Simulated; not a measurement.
# Calculated records

```
4-layer honeycomb SnTe (AB) in a perpendicular field
1.0
     4.25274    0.00000    0.00000
    -2.12637    3.68298    0.00000
     0.00000    0.00000   33.37197
Te Sn
4 4
Direct
  0.66667 0.33333 0.26969
  0.00000 0.00000 0.38947
  0.66667 0.33333 0.54878
  0.00000 0.00000 0.68051
  0.33333 0.66667 0.31815
  0.66667 0.33333 0.43976
  0.33333 0.66667 0.59864
  0.66667 0.33333 0.73031
# method: plane-wave DFT, PBE-D3(BJ), built-in PAW (and 1 further level or step)
# program: unnamed code
# settings of one run: cutoff 420 eV, 12×12×1 k-mesh, smearing width 0.02585 eV, 4 layers, stack 4-layer honeycomb SnTe (AB), PAW set soft 2
# cost: 9 runs, 14 min in all on 4 threads of Intel Xeon Platinum 8375C at 2.90GHz (Ice Lake), shared host (the runs of this entry)
# notes: The program’s warnings: dispersion switch in reach and xc potential rough in thin density. There is no gap over 0.03 eV, with or without the field. Spin-orbit coupling is left out, which matters for the bands of elements this heavy.
# gap without field: none
# work function, upper face: 3.32 eV
# step between the vacuum levels: -1.29 eV
# equivalent conductor thickness, atoms held: 18.1 Å
```

[Logs are printed without paths, hosts, clocks, repeated set-up lines and the standing remarks that a program may print on its own settings, such as how far it seeks lower states.]

[Hosts, paths, dates, database ids (printed as entryN), source tags and the programs' standing remarks are cut or masked in the printed files.]

[Maps of the electrostatic potential energy from the program leave out the sawtooth potential of an applied field or a dipole correction, so their vacuum need not be flat; planar profiles and work functions include it.]
